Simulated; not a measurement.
**Y2N monolayer: relaxing the cell for a phonon run**

Aim: bring Y2N monolayer to small forces and stress, as phonons need.

Method: DFT LDA, scalar-relativistic, plane waves, PAW.

This is a report of a sequence of runs, with most program output left out.

## (1) The structure

The cell holds 3 atoms: 1 N and 2 Y. Its edges and angles: a = 3.600 Å, b = 3.600 Å, c = 20.000 Å, α = 90.0°, β = 90.0°, γ = 120.0°. Vacuum lies along c.

## (2) Probe on a coarse mesh

First a cheap look: the gap decides the mesh and the occupations, the pressure tells how far the cell has to move.

The program solves this slab on a cell height of its own, 28.6 Å, in place of the one typed.

File input.yaml:

```yaml
crystal:
  lattice:
    - [3.6, 0.0, 0.0]
    - [-1.8, 3.11769, 0.0]
    - [0.0, 0.0, 20.0]
  atoms:
    - { symbol: "N", position: [0.0, 0.0, 0.5] }
    - { symbol: "Y", position: [0.333333, 0.666667, 0.56] }
    - { symbol: "Y", position: [0.666667, 0.333333, 0.44] }
  periodic: [true, true, false]
kpoints:
  mp_grid: { grid: [6, 6, 1] }
hamiltonian:
  xc: lda
scf:
  occupations: { method: gaussian, width: 0.1 }
output:
  forces: true
  stress: true
  eigenvalues: true
```

Run with:

```console
> dft run input.yaml --threads 8 --pin off --max-ram 14336MiB --backend cpu --events-out ev --progress --plain --runs-dir out
```

Run time: 1.2 s. Hardware: 8 threads of Arm Neoverse V2, shared host; peak memory 0.55 GiB; 4.2 s of CPU time.

This run has no spin polarisation although its electron count is odd.

This step gave:

| Property | Result |
| --- | --- |
| gap on the k-mesh | 0 eV |
| area per atom | 3.741 Å² |

The coarse mesh shows no gap.

## (3) Bringing the structure to rest

The cell and atoms are relaxed, since residual forces and stress would shift the frequencies.

The program solves this slab on a cell height of its own, 28.6 Å, in place of the one typed.

input.yaml, the sections that differ from step 2:

```yaml
kpoints:
  mp_grid: { grid: [15, 15, 1] }
output:
  forces: true
  stress: true
  eigenvalues: true
  write_density: true
  write_potential: true
  elf: true
  volumetric_format: npy
relax:
  adjacent_minimum: "off"
  f_tol: 0.005
  max_steps: 80
  cell: { stress_2d_tol: 0.02 }
# crystal, hamiltonian, scf: as in step 2
```

Wall time 14 s (8 threads); peak memory 0.76 GiB.

Step by step:

```
step  energy less that of the first step (eV)  largest force component (eV/Å)  volume (Å³)
   1                                   0.0000                          0.3776       321.00
   2                                  -0.2369                          0.9024       290.46
   3                                  -0.3183                          0.2593       286.31
   4                                  -0.3302                          0.0300       280.40
   5                                  -0.3304                          0.0006       281.56
  6*                                  -0.3255                          0.0007       281.56
   7                                  -0.3256                          0.0002       281.24
  8*                                  -0.3255                          0.0002       281.24
```

Relaxation steps marked * repeat the geometry before them on a plane-wave basis chosen anew for their cell, so energy and pressure can jump there.

Forces are held to the 12 operations that the run works with; a distortion that breaks them can't arise in this run.

```
cell as run  before  after  change
      a (Å)   3.600  3.370  -6.4 %
      b (Å)   3.600  3.370  -6.4 %
```

The atoms that moved most (Å, along periodic axes as changes of fractional coordinates times the final cell, across vacuum about the mean position):

```
atom     dx     dy      dz  length
  Y2  0.000  0.000   0.118   0.118
  Y3  0.000  0.000  -0.118   0.118
```

Final coordinates:

```cif
data_structure
_symmetry_space_group_name_H-M 'P 1'
_symmetry_Int_Tables_number 1
_cell_length_a 3.3697
_cell_length_b 3.3697
_cell_length_c 28.6000
_cell_angle_alpha 90.000
_cell_angle_beta 90.000
_cell_angle_gamma 120.000
_cell_volume 281.24
loop_
_atom_site_label
_atom_site_type_symbol
_atom_site_fract_x
_atom_site_fract_y
_atom_site_fract_z
_atom_site_occupancy
N1 N 0.00000 0.00000 0.34965 1
Y2 Y 0.33333 0.66667 0.39573 1
Y3 Y 0.66667 0.33333 0.30357 1
```

Numbers from this step:

* area per atom: 3.278 Å²

Valence density in the ac plane at fractional y = 0.333, with atoms of Y within 0.2 Å of it. It is the smooth field of the valence electrons, not physical close to the nuclei.

Ten steps, logarithmic in the rise over the least value, from '0' (0.0 e/Å³) to '9' (3.3 e/Å³), each cell a mean:
```
00000000000000000
00000000000000000
00000000000000000
00000000000000000
00000000000000000
00000000000000000
00000000000000000
00000000000000000
00000000000000000
00000000000000000
00000000000000000
00000000000000000
00000000000000000
23333322222222222
45666544333333334
45555544445555444
44333456899999986
22222234567776643
00000000000000000
00000000000000000
00000000000000000
00000000000000000
00000000000000000
00000000000000000
```
Columns run along a (3.4 Å), rows up along c (28.6 Å). Atoms in or near the plane, at fractional coordinates: Y at (0.67, 0.30).

Electrostatic potential energy in the ac plane at fractional y = 0.333, with atoms of Y within 0.2 Å of it. With pseudopotentials it is smooth inside the atoms' cores, unlike the true potential.

Ten even steps from '_' (-23 eV) to '@' (0 eV), each cell a mean:
```
@@@@@@@@@@@@@@@@@@@@@@@@@@@@@@@@@@
@@@@@@@@@@@@@@@@@@@@@@@@@@@@@@@@@@
@@@@@@@@@@@@@@@@@@@@@@@@@@@@@@@@@@
@@@@@@@@@@@@@@@@@@@@@@@@@@@@@@@@@@
@@@@@@@@@@@@@@@@@@@@@@@@@@@@@@@@@@
@@@@@@@@@@@@@@@@@@@@@@@@@@@@@@@@@@
@@@@@@@@@@@@@@@@@@@@@@@@@@@@@@@@@@
@@@@@@@@@@@@@@@@@@@@@@@@@@@@@@@@@@
@@@@@@@@@@@@@@@@@@@@@@@@@@@@@@@@@@
@@@@@@@@@@@@@@@@@@@@@@@@@@@@@@@@@@
@@@@@@@@@@@@@@@@@@@@@@@@@@@@@@@@@@
@@@@@@@@@@@@@@@@@@@@@@@@@@@@@@@@@@
@@@@@@@@@@@@@@@@@@@@@@@@@@@@@@@@@@
######**######%%%%%%%%%%%%%%%%%%%%
++--::::::--++**####%%%%%%%%####**
################****++++++++**####
++**##%%##**==__________________..
##%%%%%%%%####++==------------==**
@@@@@@@@@@@@@@@@@@@@@@@@@@@@@@@@@@
@@@@@@@@@@@@@@@@@@@@@@@@@@@@@@@@@@
@@@@@@@@@@@@@@@@@@@@@@@@@@@@@@@@@@
@@@@@@@@@@@@@@@@@@@@@@@@@@@@@@@@@@
@@@@@@@@@@@@@@@@@@@@@@@@@@@@@@@@@@
@@@@@@@@@@@@@@@@@@@@@@@@@@@@@@@@@@
```
Columns run along a (3.4 Å; values clipped at the 3rd and 97th percentile), rows up along c (28.6 Å). Atoms in or near the plane, at fractional coordinates: Y at (0.67, 0.30).

ELF in the ac plane at fractional y = 0.333, with atoms of Y within 0.2 Å of it. It is the smooth field of the valence electrons, not physical close to the nuclei.

Ten even steps from '_' (0.00) to '@' (0.81), each cell a mean:
```
__________________________________
__________________________________
__________________________________
__________________________________
__________________________________
__________________________________
__________________________________
__________________________________
__________________________________
__________________________________
__________________________________
..................................
==============++++************++++
....::::::..::::--==******++==--::
::--======--::....::--====--::....
==++******++--::::::--------::::--
::::::--::..--**@@@@@@%%%%@@@@%%++
..::--==--::..::--==++++++++==--::
==++******++==--::::........::::--
....................______........
__________________________________
__________________________________
__________________________________
__________________________________
```
Columns run along a (3.4 Å), rows up along c (28.6 Å). Atoms in or near the plane, at fractional coordinates: Y at (0.67, 0.30).

## (4) Tight relaxation

Phonons need a cell at rest on their own settings, so the relaxation is repeated with tight tolerances on forces and stress on the k mesh and occupations of the first response run.

input.yaml, the sections that differ from step 3:

```yaml
crystal:
  lattice:
    - [3.3696983746, 0.0, 0.0]
    - [-1.6848491873, 2.9182443955, 0.0]
    - [0.0, 0.0, 28.6]
  atoms:
    - { symbol: "N", position: [0.0, 0.0, 0.3496503497] }
    - { symbol: "Y", position: [0.3333333333, 0.6666666667, 0.39572831] }
    - { symbol: "Y", position: [0.6666666667, 0.3333333333, 0.3035723893] }
  periodic: [true, true, false]
kpoints:
  mp_grid: { grid: [18, 18, 1] }
scf:
  occupations: { method: methfessel_paxton, width: 0.15 }
relax:
  adjacent_minimum: "off"
  f_tol: 0.001
  max_steps: 60
  cell: { stress_2d_tol: 0.002 }
# hamiltonian, output: as in step 3
```

It took 11 s on 8 threads; peak memory 0.75 GiB.

Little changed from the start: no atom moved by 0.005 Å and no cell edge by 0.1 %.

Numbers from this step:

| Property | Result |
| --- | --- |
| area per atom | 3.275 Å² |

Electrostatic potential energy in the ac plane at fractional y = 0.000, with atoms of N within 0.2 Å of it. With pseudopotentials it is smooth inside the atoms' cores, unlike the true potential.

Ten even steps from '0' (-14 eV) to '9' (0 eV), each cell a mean:
```
99999999999999999
99999999999999999
99999999999999999
99999999999999999
99999999999999999
99999999999999999
99999999999999999
99999999999999999
99999999999999999
99999999999999999
99999999999999999
99999999999999999
99999999999999999
88877655555567788
66665310000135666
00005665555665000
66665310000135666
88877655445567788
99999999999999999
99999999999999999
99999999999999999
99999999999999999
99999999999999999
99999999999999999
```
Columns run along a (3.4 Å; values clipped at the 3rd and 97th percentile), rows up along c (28.6 Å). Atoms in or near the plane, at fractional coordinates: N at (0.00, 0.35).

ELF in the ac plane at fractional y = 0.000, with atoms of N within 0.2 Å of it. It is the smooth field of the valence electrons, not physical close to the nuclei.

Values, 24 rows by 14 columns, each cell a mean:
```
0.00 0.00 0.00 0.00 0.00 0.00 0.00 0.00 0.00 0.00 0.00 0.00 0.00 0.00
0.00 0.00 0.00 0.00 0.00 0.00 0.00 0.00 0.00 0.00 0.00 0.00 0.00 0.00
0.00 0.00 0.00 0.00 0.00 0.00 0.00 0.00 0.00 0.00 0.00 0.00 0.00 0.00
0.00 0.00 0.00 0.00 0.00 0.00 0.00 0.00 0.00 0.00 0.00 0.00 0.00 0.00
0.00 0.00 0.00 0.00 0.00 0.00 0.00 0.00 0.00 0.00 0.00 0.00 0.00 0.00
0.00 0.00 0.00 0.00 0.00 0.00 0.00 0.00 0.00 0.00 0.00 0.00 0.00 0.00
0.00 0.00 0.00 0.00 0.00 0.00 0.00 0.00 0.00 0.00 0.00 0.00 0.00 0.00
0.00 0.00 0.00 0.00 0.00 0.00 0.00 0.00 0.00 0.00 0.00 0.00 0.00 0.00
0.00 0.00 0.00 0.00 0.00 0.00 0.00 0.00 0.00 0.00 0.00 0.00 0.00 0.00
0.00 0.00 0.00 0.00 0.00 0.00 0.00 0.00 0.00 0.00 0.00 0.00 0.00 0.00
0.01 0.01 0.01 0.01 0.01 0.01 0.01 0.01 0.01 0.01 0.01 0.01 0.01 0.01
0.14 0.14 0.13 0.12 0.11 0.11 0.10 0.10 0.10 0.11 0.12 0.12 0.13 0.14
0.61 0.59 0.55 0.49 0.43 0.37 0.33 0.32 0.34 0.38 0.44 0.50 0.56 0.60
0.59 0.53 0.41 0.28 0.19 0.15 0.15 0.15 0.15 0.15 0.20 0.30 0.43 0.55
0.51 0.46 0.35 0.22 0.16 0.25 0.37 0.42 0.36 0.22 0.17 0.24 0.37 0.47
0.43 0.60 0.77 0.74 0.52 0.24 0.12 0.10 0.13 0.29 0.57 0.76 0.76 0.56
0.53 0.48 0.37 0.24 0.17 0.25 0.36 0.41 0.35 0.22 0.18 0.26 0.40 0.50
0.57 0.51 0.39 0.26 0.17 0.15 0.15 0.16 0.15 0.15 0.19 0.28 0.41 0.53
0.63 0.61 0.57 0.51 0.43 0.37 0.33 0.32 0.34 0.38 0.45 0.52 0.58 0.61
0.16 0.15 0.15 0.14 0.13 0.12 0.11 0.11 0.11 0.12 0.13 0.14 0.15 0.15
0.01 0.01 0.01 0.01 0.01 0.01 0.01 0.01 0.01 0.01 0.01 0.01 0.01 0.01
0.00 0.00 0.00 0.00 0.00 0.00 0.00 0.00 0.00 0.00 0.00 0.00 0.00 0.00
0.00 0.00 0.00 0.00 0.00 0.00 0.00 0.00 0.00 0.00 0.00 0.00 0.00 0.00
0.00 0.00 0.00 0.00 0.00 0.00 0.00 0.00 0.00 0.00 0.00 0.00 0.00 0.00
```
Columns run along a (3.4 Å), rows up along c (28.6 Å). Atoms in or near the plane, at fractional coordinates: N at (0.00, 0.35).

Valence density in the ac plane at fractional y = 0.000, with atoms of N within 0.2 Å of it. It is the smooth field of the valence electrons, not physical close to the nuclei.

Values in e/Å³, 24 rows by 14 columns, each cell a mean:
```
0.0 0.0 0.0 0.0 0.0 0.0 0.0 0.0 0.0 0.0 0.0 0.0 0.0 0.0
0.0 0.0 0.0 0.0 0.0 0.0 0.0 0.0 0.0 0.0 0.0 0.0 0.0 0.0
0.0 0.0 0.0 0.0 0.0 0.0 0.0 0.0 0.0 0.0 0.0 0.0 0.0 0.0
0.0 0.0 0.0 0.0 0.0 0.0 0.0 0.0 0.0 0.0 0.0 0.0 0.0 0.0
0.0 0.0 0.0 0.0 0.0 0.0 0.0 0.0 0.0 0.0 0.0 0.0 0.0 0.0
0.0 0.0 0.0 0.0 0.0 0.0 0.0 0.0 0.0 0.0 0.0 0.0 0.0 0.0
0.0 0.0 0.0 0.0 0.0 0.0 0.0 0.0 0.0 0.0 0.0 0.0 0.0 0.0
0.0 0.0 0.0 0.0 0.0 0.0 0.0 0.0 0.0 0.0 0.0 0.0 0.0 0.0
0.0 0.0 0.0 0.0 0.0 0.0 0.0 0.0 0.0 0.0 0.0 0.0 0.0 0.0
0.0 0.0 0.0 0.0 0.0 0.0 0.0 0.0 0.0 0.0 0.0 0.0 0.0 0.0
0.0 0.0 0.0 0.0 0.0 0.0 0.0 0.0 0.0 0.0 0.0 0.0 0.0 0.0
0.0 0.0 0.0 0.0 0.0 0.0 0.0 0.0 0.0 0.0 0.0 0.0 0.0 0.0
0.0 0.0 0.0 0.0 0.0 0.0 0.0 0.0 0.0 0.0 0.0 0.0 0.0 0.0
0.1 0.1 0.1 0.1 0.1 0.1 0.1 0.1 0.1 0.1 0.1 0.1 0.1 0.1
0.4 0.3 0.3 0.2 0.3 0.3 0.4 0.5 0.4 0.3 0.2 0.2 0.3 0.4
3.0 2.6 1.7 0.8 0.4 0.2 0.2 0.2 0.2 0.3 0.5 0.9 1.8 2.7
0.5 0.4 0.3 0.3 0.3 0.3 0.4 0.5 0.4 0.3 0.3 0.3 0.3 0.4
0.1 0.1 0.1 0.1 0.1 0.1 0.1 0.1 0.1 0.1 0.1 0.1 0.1 0.1
0.0 0.0 0.0 0.0 0.0 0.0 0.0 0.0 0.0 0.0 0.0 0.0 0.0 0.0
0.0 0.0 0.0 0.0 0.0 0.0 0.0 0.0 0.0 0.0 0.0 0.0 0.0 0.0
0.0 0.0 0.0 0.0 0.0 0.0 0.0 0.0 0.0 0.0 0.0 0.0 0.0 0.0
0.0 0.0 0.0 0.0 0.0 0.0 0.0 0.0 0.0 0.0 0.0 0.0 0.0 0.0
0.0 0.0 0.0 0.0 0.0 0.0 0.0 0.0 0.0 0.0 0.0 0.0 0.0 0.0
0.0 0.0 0.0 0.0 0.0 0.0 0.0 0.0 0.0 0.0 0.0 0.0 0.0 0.0
```
Columns run along a (3.4 Å), rows up along c (28.6 Å). Atoms in or near the plane, at fractional coordinates: N at (0.00, 0.35).

The largest force component left is 8.3e-4 meV/Å, within the tolerances set.

## (5) Summary of results

| Property | Result |
| --- | --- |
| space group after relaxation (within 0.01 Å) | P-3m1 |
| lattice constant a | 3.368 Å |
| lattice constant b | 3.368 Å |
| area per atom | 3.27 Å² |

What this shows: The largest force component left is 8.3e-4 meV/Å, within the tolerances set. The relaxation keeps the symmetry of its start, so it says nothing on stability against lower symmetry. The runs are without spin polarisation, although the cell has an odd electron count. The starting cell was built on a prototype and not taken from a measurement.

[Logs are printed without paths, hosts, clocks, repeated set-up lines and the standing remarks that a program may print on its own settings, such as how far it seeks lower states.]

[Hosts, paths, dates, database ids (printed as entryN), source tags and the programs' standing remarks are cut or masked in the printed files.]
